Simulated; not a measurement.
# Polarity and tunnelling in Ru/BeO/Pd

Both polarities of the barrier in Ru/BeO/Pd, relaxed and compared. The lower electrode is Ru hcp(0001), the upper one Pd fcc(111); the barrier is BeO wurtzite(0001) (whole bilayers). In the first transport cell, after relaxation, the nearest pair of electrode and barrier is Ru–O at 2.15 Å, along the normal, at the lower face and Pd–Be at 2.39 Å, along the normal, at the upper one. All share a net of side 2.71 Å, which strains the lower electrode by -0.4 %, the upper one by -2.7 % and the barrier by +0.0 %, against typed lattice constants near PBE's. The first steps treat the bulk electrodes alone.

Method: PBE DFT, plane waves, PAW files, in the first sound run; inputs show where later runs differ.

### 1. The structure

Symmetry: P6_3/mmc, No. 194, hexagonal system. The conventional cell has a = 2.710 Å, b = 2.710 Å, c = 4.301 Å, α = 90.00°, β = 90.00°, γ = 120.00°. Ru has 12 Ru at 2.66 to 2.71 Å nearest.

### 2. The strained electrode, 2 atoms, electrode Ru hcp(0001)

The electrode is held to the junction's net and relaxed along the normal; its spacing is used for the ideal lead layers.

input.yaml

```yaml
crystal:
  lattice:
    - [2.71, 0.0, 0.0]
    - [-1.355, 2.3469288443, 0.0]
    - [0.0, 0.0, 4.3010404412]
  atoms:
    - { symbol: Ru, position: [0.0, 0.0, 0.0] }
    - { symbol: Ru, position: [0.3333333333, 0.6666666667, 0.5] }
kpoints:
  mp_grid: { grid: [18, 18, 7] }
scf:
  occupations: { method: fermi_dirac, width: 0.1 }
  max_iter: 150
hamiltonian:
  xc: pbe
relax:
  f_tol: 0.01
  max_steps: 40
  cell: { fix: [a, b, angles] }
```

The run is started by

```console
$ dft run input.yaml --threads 4 --pin off --max-ram 12288MiB --backend cpu --events-out ev --progress --plain --runs-dir out
```

Numbers of over 12 decimals in the logs are rounded to 6 here.

The program printed:

```text
Engine: dft, aarch64-unknown-linux-gnu
Pseudopotentials: kind: paw
Pseudopotential: Ru, paw, valence charge 16, recommended cutoff 420 eV (normal), Ru.paw
Functional definition: PBE
  parameter kappa = 0.804
  parameter beta = 0.066725
  exchange = pbe_x(kappa = kappa, mu = beta*pi^2/3)
  correlation = pbe_c(beta = beta)
Crystal: 2 atoms, lattice volume = 27.355 Å³
Basis set: ecut = 420 eV, 537 PW (Γ), exchange–correlation on 40×40×60 points (8 copies of the dense FFT grid, shifted against one another)
Bands: 20, of which v1, the nominal top of the filled ones, is band 16 counted from 1 (15 counted from 0)
Symmetry: 24 space group operations
Space group: P63/mmc (ITA 194), of the structure as read, at distance tolerance 3.0e-5 Å
k-points: 148 of 2268
Non-local potential: Ru, projectors of the file, l = 0: 3, l = 1: 2, l = 2: 2, l = 3: 1
PAW form: soft (Blöchl's): semilocal exchange-correlation on the pseudo side does not see the compensation charge
PAW one-centre angular grid: Ru, 590 points (default); XC on 64 Gauss nodes
Initial density: superposition of atomic densities (neutral atoms: chi_scale 0, normalization atom), corrected by the library's trained network
Initial wavefunctions: pseudopotential atomic-orbital guess
Functional: x = pbe(κ = 0.804, μ = 0.219515), c = pbe(β = 0.066725)
SCF iter   1: F=—  HF=-11757.397726 eV  |F-HF|=—  |Δ(HF+E_count)|=         —  Δρ=6.44e-3  dr2=2.21e-3  ethr=1.77e-3  ⟨swp⟩=5.0  Hψ=11429  notcnv=0
preconditioner: auto → none  [metal: Δε(μ)=0.046 eV  Ē_g=5.777 eV  σ=0.100 eV  W_gap=0.11  n_scr=8 (ndim 8)  ℏωp=28.4 eV  f_vac=0.000  D(μ)=1.73/eV (n_scr^D=22)  sad-step TF]
SCF iter   2: F=—  HF=-11757.400317 eV  |F-HF|=—  |Δ(HF+E_count)|=   2.59e-3  Δρ=3.80e-3  dr2=8.04e-4  ethr=6.91e-6  ⟨swp⟩=2.0  Hψ=6467  notcnv=0
SCF iter   3: F=—  HF=-11757.401412 eV  |F-HF|=—  |Δ(HF+E_count)|=   1.09e-3  Δρ=2.53e-4  dr2=2.86e-6  ethr=2.51e-6  ⟨swp⟩=2.0  Hψ=4073  notcnv=0
SCF iter   4: F=—  HF=-11757.401450 eV  |F-HF|=—  |Δ(HF+E_count)|=   3.81e-5  Δρ=1.00e-4  dr2=4.91e-7  ethr=8.93e-9  ⟨swp⟩=2.0  Hψ=5355  notcnv=0
SCF iter   5: F=—  HF=-11757.401451 eV  |F-HF|=—  |Δ(HF+E_count)|=   8.10e-7  Δρ=2.55e-5  dr2=1.29e-7  ethr=1.54e-9  ⟨swp⟩=2.0  Hψ=5343  notcnv=0
SCF iter   6: F=-11757.401451 eV  HF=-11757.401451 eV  |F-HF|=8.51e-10  |Δ(HF+E_count)|=   4.37e-8  Δρ=3.39e-6  dr2=2.13e-9  ethr=3.13e-10  ⟨swp⟩=4.0  Hψ=9577  notcnv=0
SCF 1 converged in 6 iterations: F = -11757.401451 eV  dr2 = 2.13e-9
  greatest PAW one-centre occupation: 0.998 electrons in one spin orbital (limit 2), on the Ru atom at site 1 (counted from 0), in its partial waves of l = 0
relax step   1: F+E_penalty+E_count = -11757.40145110 eV  Δ(F+E_penalty+E_count) = +0.000e0 eV  max|allowed force component| = 9.252e-18 eV/Å  Δτ_max = 0.0000 Å  P = +2.198 GPa  Ω = 27.355 Å³  fix = [a, b, alpha, beta, gamma]  reactions: a +2.896, b +2.896 GPa  (6 SCF iters, dr2 threshold 1.00e-7 eV, accepted)
Crystal: 2 atoms, lattice volume = 27.417 Å³
Initial density: handed on by an earlier stage of this run
Initial wavefunctions: those handed on with the density
iter 1 solved again at ethr=4.80e-8 eV; its pass at ethr=3.10e-3 eV (dr2=1.54e-5 eV) is discarded
SCF iter   1: F=—  HF=-11757.401420 eV  |F-HF|=—  |Δ(HF+E_count)|=         —  Δρ=2.23e-4  dr2=8.18e-6  ethr=4.80e-8  ⟨swp⟩=3.2  Hψ=15939  notcnv=0
preconditioner: auto → none  [metal: Δε(μ)=0.033 eV  Ē_g=5.759 eV  σ=0.100 eV  W_gap=0.08  n_scr=8 (ndim 8)  ℏωp=28.4 eV  f_vac=0.000  D(μ)=1.73/eV (n_scr^D=22)]
SCF iter   2: F=—  HF=-11757.401455 eV  |F-HF|=—  |Δ(HF+E_count)|=   3.47e-5  Δρ=1.01e-4  dr2=1.02e-6  ethr=2.56e-8  ⟨swp⟩=2.1  Hψ=4074  notcnv=0
iter 3 did not close the SCF: its close was put off for the readings that it lacked (scf_convergence_deferred on its scf_iter line)
SCF iter   3: F=-11757.401455 eV  HF=-11757.401455 eV  |F-HF|=8.17e-9  |Δ(HF+E_count)|=   1.59e-7  Δρ=2.34e-5  dr2=7.67e-8  ethr=3.19e-9  ⟨swp⟩=1.4  Hψ=3674  notcnv=0
iter 4 did not close the SCF: its close was put off for the readings that it lacked (scf_convergence_deferred on its scf_iter line)
SCF iter   4: F=-11757.401455 eV  HF=-11757.401455 eV  |F-HF|=2.78e-10  |Δ(HF+E_count)|=   1.01e-8  Δρ=3.12e-6  dr2=5.57e-10  ethr=2.40e-10  ⟨swp⟩=2.0  Hψ=4221  notcnv=0
iter 5 did not close the SCF: its close was put off for the readings that it lacked (scf_convergence_deferred on its scf_iter line)
SCF iter   5: F=-11757.401455 eV  HF=-11757.401455 eV  |F-HF|=3.64e-12  |Δ(HF+E_count)|=  2.66e-10  Δρ=2.50e-7  dr2=6.90e-12  ethr=1.74e-12  ⟨swp⟩=2.1  Hψ=5032  notcnv=0
SCF iter   6: F=-11757.401455 eV  HF=-11757.401455 eV  |F-HF|=0.00e0  |Δ(HF+E_count)|=    0.00e0  Δρ=4.28e-8  dr2=2.45e-13  ethr=1.00e-12  ⟨swp⟩=1.1  Hψ=6530  notcnv=0
SCF 2 converged in 6 iterations: F = -11757.401455 eV  dr2 = 2.45e-13
relax step   2: F+E_penalty+E_count = -11757.40145506 eV  Δ(F+E_penalty+E_count) = -3.952e-6 eV  max|allowed force component| = 6.708e-17 eV/Å  Δτ_max = 0.0000 Å  P = +1.457 GPa  Ω = 27.417 Å³  energy of the carried Pulay correction = -2.877e-5 eV  fix = [a, b, alpha, beta, gamma]  reactions: a +2.500, b +2.500 GPa  (6 SCF iters, dr2 threshold 2.00e-7 eV, accepted)
Crystal: 2 atoms, lattice volume = 27.390 Å³
iter 1 solved again at ethr=9.80e-9 eV; its pass at ethr=3.10e-3 eV (dr2=3.13e-6 eV) is discarded
SCF iter   1: F=—  HF=-11757.401485 eV  |F-HF|=—  |Δ(HF+E_count)|=         —  Δρ=9.77e-5  dr2=1.56e-6  ethr=9.80e-9  ⟨swp⟩=3.2  Hψ=16048  notcnv=0
preconditioner: auto → none  [metal: Δε(μ)=0.039 eV  Ē_g=5.767 eV  σ=0.100 eV  W_gap=0.10  n_scr=8 (ndim 8)  ℏωp=28.4 eV  f_vac=0.000  D(μ)=1.73/eV (n_scr^D=22)]
iter 2 did not close the SCF: its close was put off for the readings that it lacked (scf_convergence_deferred on its scf_iter line)
SCF iter   2: F=-11757.401521 eV  HF=-11757.401521 eV  |F-HF|=2.85e-8  |Δ(HF+E_count)|=   3.57e-5  Δρ=4.42e-5  dr2=1.94e-7  ethr=4.88e-9  ⟨swp⟩=2.1  Hψ=4098  notcnv=0
iter 3 did not close the SCF: its close was put off for the readings that it lacked (scf_convergence_deferred on its scf_iter line)
SCF iter   3: F=-11757.401521 eV  HF=-11757.401521 eV  |F-HF|=1.45e-9  |Δ(HF+E_count)|=   3.31e-8  Δρ=1.04e-5  dr2=1.49e-8  ethr=6.07e-10  ⟨swp⟩=1.3  Hψ=3514  notcnv=0
iter 4 did not close the SCF: its close was put off for the readings that it lacked (scf_convergence_deferred on its scf_iter line)
SCF iter   4: F=-11757.401521 eV  HF=-11757.401521 eV  |F-HF|=4.91e-11  |Δ(HF+E_count)|=   2.03e-9  Δρ=1.33e-6  dr2=1.02e-10  ethr=4.65e-11  ⟨swp⟩=2.1  Hψ=4249  notcnv=0
iter 5 did not close the SCF: its close was put off for the readings that it lacked (scf_convergence_deferred on its scf_iter line)
SCF iter   5: F=-11757.401521 eV  HF=-11757.401521 eV  |F-HF|=0.00e0  |Δ(HF+E_count)|=  4.73e-11  Δρ=1.16e-7  dr2=1.12e-12  ethr=1.00e-12  ⟨swp⟩=2.1  Hψ=3613  notcnv=0
SCF iter   6: F=-11757.401521 eV  HF=-11757.401521 eV  |F-HF|=3.64e-12  |Δ(HF+E_count)|=    0.00e0  Δρ=2.22e-8  dr2=6.09e-14  ethr=1.00e-12  ⟨swp⟩=1.0  Hψ=6512  notcnv=0
SCF 3 converged in 6 iterations: F = -11757.401521 eV  dr2 = 6.09e-14
relax step   3: F+E_penalty+E_count = -11757.40152099 eV  Δ(F+E_penalty+E_count) = -6.593e-5 eV  max|allowed force component| = 4.626e-17 eV/Å  Δτ_max = 0.0000 Å  P = +1.781 GPa  Ω = 27.390 Å³  energy of the carried Pulay correction = -1.614e-5 eV  fix = [a, b, alpha, beta, gamma]  reactions: a +2.673, b +2.673 GPa  (6 SCF iters, dr2 threshold 2.00e-7 eV, accepted)
Initial wavefunctions: pseudopotential atomic-orbital guess (no wavefunctions were taken with the density)
iter 1 solved again at ethr=1.36e-8 eV; its pass at ethr=3.10e-3 eV (dr2=4.36e-6 eV) is discarded
SCF iter   1: F=—  HF=-11757.401500 eV  |F-HF|=—  |Δ(HF+E_count)|=         —  Δρ=4.25e-6  dr2=9.34e-10  ethr=1.36e-8  ⟨swp⟩=3.0  Hψ=20813  notcnv=0
SCF iter   2: F=—  HF=-11757.401537 eV  |F-HF|=—  |Δ(HF+E_count)|=   3.65e-5  Δρ=2.55e-6  dr2=3.07e-10  ethr=2.92e-12  ⟨swp⟩=3.0  Hψ=7340  notcnv=0
SCF iter   3: F=—  HF=-11757.401537 eV  |F-HF|=—  |Δ(HF+E_count)|=  6.18e-11  Δρ=8.78e-7  dr2=3.02e-11  ethr=1.00e-12  ⟨swp⟩=2.4  Hψ=3898  notcnv=0
iter 4 did not close the SCF: its close was put off for the readings that it lacked (scf_convergence_deferred on its scf_iter line)
SCF iter   4: F=-11757.401537 eV  HF=-11757.401537 eV  |F-HF|=1.82e-12  |Δ(HF+E_count)|=  2.36e-11  Δρ=7.26e-8  dr2=7.61e-13  ethr=1.00e-12  ⟨swp⟩=1.0  Hψ=2960  notcnv=0
iter 5 did not close the SCF: its close was put off for the readings that it lacked (scf_convergence_deferred on its scf_iter line)
SCF iter   5: F=-11757.401537 eV  HF=-11757.401537 eV  |F-HF|=1.82e-12  |Δ(HF+E_count)|=    0.00e0  Δρ=2.89e-8  dr2=1.13e-13  ethr=1.00e-12  ⟨swp⟩=1.0  Hψ=2960  notcnv=0
iter 6 did not close the SCF: its close was put off for the readings that it lacked (scf_convergence_deferred on its scf_iter line)
SCF iter   6: F=-11757.401537 eV  HF=-11757.401537 eV  |F-HF|=1.82e-12  |Δ(HF+E_count)|=  1.82e-12  Δρ=5.36e-9  dr2=2.91e-15  ethr=1.00e-12  ⟨swp⟩=1.0  Hψ=2960  notcnv=0
iter 7 did not close the SCF: its close was put off for the readings that it lacked (scf_convergence_deferred on its scf_iter line)
SCF iter   7: F=-11757.401537 eV  HF=-11757.401537 eV  |F-HF|=0.00e0  |Δ(HF+E_count)|=  3.64e-12  Δρ=9.86e-10  dr2=1.01e-16  ethr=1.00e-12  ⟨swp⟩=1.0  Hψ=2960  notcnv=0
SCF iter   8: F=-11757.401537 eV  HF=-11757.401537 eV  |F-HF|=1.82e-12  |Δ(HF+E_count)|=    0.00e0  Δρ=1.70e-10  dr2=1.87e-18  ethr=1.00e-12  ⟨swp⟩=2.0  Hψ=8310  notcnv=0
SCF 4 converged in 8 iterations: F = -11757.401537 eV  dr2 = 1.87e-18
relax step   4: F+E_penalty+E_count = -11757.40153685 eV  Δ(F+E_penalty+E_count) = -1.586e-5 eV  max|allowed force component| = 5.551e-17 eV/Å  Δτ_max = 0.0000 Å  P = +1.780 GPa  Ω = 27.390 Å³  fix = [a, b, alpha, beta, gamma]  reactions: a +2.672, b +2.672 GPa  stress off target by 4.46e-3 GPa on what of the cell is left free  SCF on the basis re-selected at this cell (its energy is not comparable with the rows above)  (8 SCF iters)
basis re-selected at this cell: Δ(F+E_penalty+E_count) = -1.586e-5 eV, ΔP = -0.001 GPa vs the last step (what re-selecting the basis moved, of the pressure what is left beyond the Pulay correction that the steps carried, after the strain that the cell walked since its last selection, with what the two solves' SCF thresholds leave and, on support functions, any second-order correction that the steps lacked; it is no m [...]
SCF converged after 8 iterations
Free energy (F): -11757.401537 eV
Harris-Foulkes:  -11757.401537 eV  (|F-HF|=1.82e-12)
Internal energy: -11757.344706 eV  (E = F + TS)
E sigma→0 (E₀):  -11757.373122 eV
Entropy (-TS):   -0.056831 eV (-28.415 meV/atom)
Fermi energy:    23.287237 eV
--- Per-component energies (eV) ---
  E_band       = -113.147444
  E_kinetic    = 1028.130110
  E_local      = -2533.222420  (includes V_loc(G=0)·N_el)
  E_nonlocal   = 685.872066
  E_hartree    = 813.874049
  E_xc         = -381.164941
  E_vxc        = -478.551838  (∫ρ·V_xc dr)
  E_paw        = -6921.332383  (= ΣΔE_a)
  E_vpaw       = -443.123075  (= ΣTr[D̂ρ^β])
  E_aug_tail   = -0.000384  (compensation charges beyond the density's cutoff)
  E_ewald      = -4449.500803
  E_smearing   = -0.056831  (= −TS)
  E_closure    = -0.000000  (closes the sum)
  Σ components = -11757.401537   (vs F -11757.401537, Δ=0.00e0)
--- Forces (eV/Å), atoms counted from 1 ---
  atom   1  Ru     0.00000000     0.00000000    -0.00000000
  atom   2  Ru    -0.00000000    -0.00000000     0.00000000
  max |Σ_I F_I| component: 1.85e-17 eV/Å
--- Stress (GPa, compression-positive) ---
        2.671904       0.000000       0.000000
        0.000000       2.671904      -0.000000
        0.000000      -0.000000      -0.004455
  P = ⅓ Tr σ = 1.7798 GPa (17.798 kbar)
--- Band table (eV; the first three rows and the last of 148) ---
  k-point 0: bands = [... 12 lower, 20.8464, 21.3780, 21.3780, 21.9343, 21.9343, 24.4453, 24.4453, 24.5078]
  k-point 1: bands = [... 12 lower, 20.7390, 21.2522, 21.2522, 22.2225, 22.2225, 23.7866, 24.4502, 24.4502]
  k-point 2: bands = [... 12 lower, 20.4960, 20.9635, 20.9635, 22.2974, 22.8381, 22.8381, 24.3683, 24.3683]
  k-point 147: bands = [... 12 lower, 20.5794, 20.5794, 21.9904, 22.3352, 24.4893, 24.4893, 31.5636, 31.5636]
--- Relaxed structure (3 steps of the walk, 3 accepted, 1 SCFs on fresh bases) ---
  F+E_penalty+E_count = -11757.40153685 eV   max|allowed force component| = 5.551e-17 eV/Å   (the final SCF, on the basis selected at the relaxed cell)
  cell:  # Å, volume = 27.3899 Å³
    - [2.710000, 0, 0]
    - [-1.355000, 2.346929, 0]
    - [0, 0, 4.306475]
  atoms:
    - { symbol: Ru, position: [9.251858539620026e-18, -5.0885221963063406e-17, 0] }
    - { symbol: Ru, position: [0.333333, 0.666667, 0.5] }
```

It took 3.5 s on 4 threads of Arm Neoverse V2, shared host; peak memory 0.37 GiB; 13 s of CPU time.

The steps of the relaxation:

```csv
step,energy less that of the first step (eV),largest force component (eV/Å),pressure (GPa),volume (Å³)
1,0.0000,0.0000,2.20,27.36
2,0.0000,0.0000,1.46,27.42
3,-0.0001,0.0000,1.78,27.39
4*,-0.0001,0.0000,1.78,27.39
```

Relaxation steps marked * repeat the geometry before them on a plane-wave basis chosen anew for their cell, so energy and pressure can jump there.

The run keeps the 24 symmetry operations that it works with, so distortions that break them were not tested.

| conventional cell, symmetrised | before | after | change |
| --- | --- | --- | --- |
| a (Å) | 2.710 | 2.710 | +0.0 % |
| b (Å) | 2.710 | 2.710 | +0.0 % |
| c (Å) | 4.301 | 4.306 | +0.1 % |
| volume (Å³/atom) | 13.68 | 13.69 | +0.1 % |

The relaxed structure:

```xyz
2
Lattice="2.7100 0.0000 0.0000 -1.3550 2.3469 0.0000 0.0000 0.0000 4.3065" Properties=species:S:1:pos:R:3 pbc="T T T"
Ru    0.0000    0.0000    0.0000
Ru    0.0000    1.5646    2.1532
```

This step gave:

```
free energy  : -11757.4015 eV
Fermi energy : 23.29 eV
pressure     : 1.780 GPa
```

The cell grew by 0.1 % in volume.

(Part 1 of 6 ends here.)

[Logs are printed without paths, hosts, clocks, repeated set-up lines and the standing remarks that a program may print on its own settings, such as how far it seeks lower states.]

[Hosts, paths, dates, database ids (printed as entryN), source tags and the programs' standing remarks are cut or masked in the printed files.]
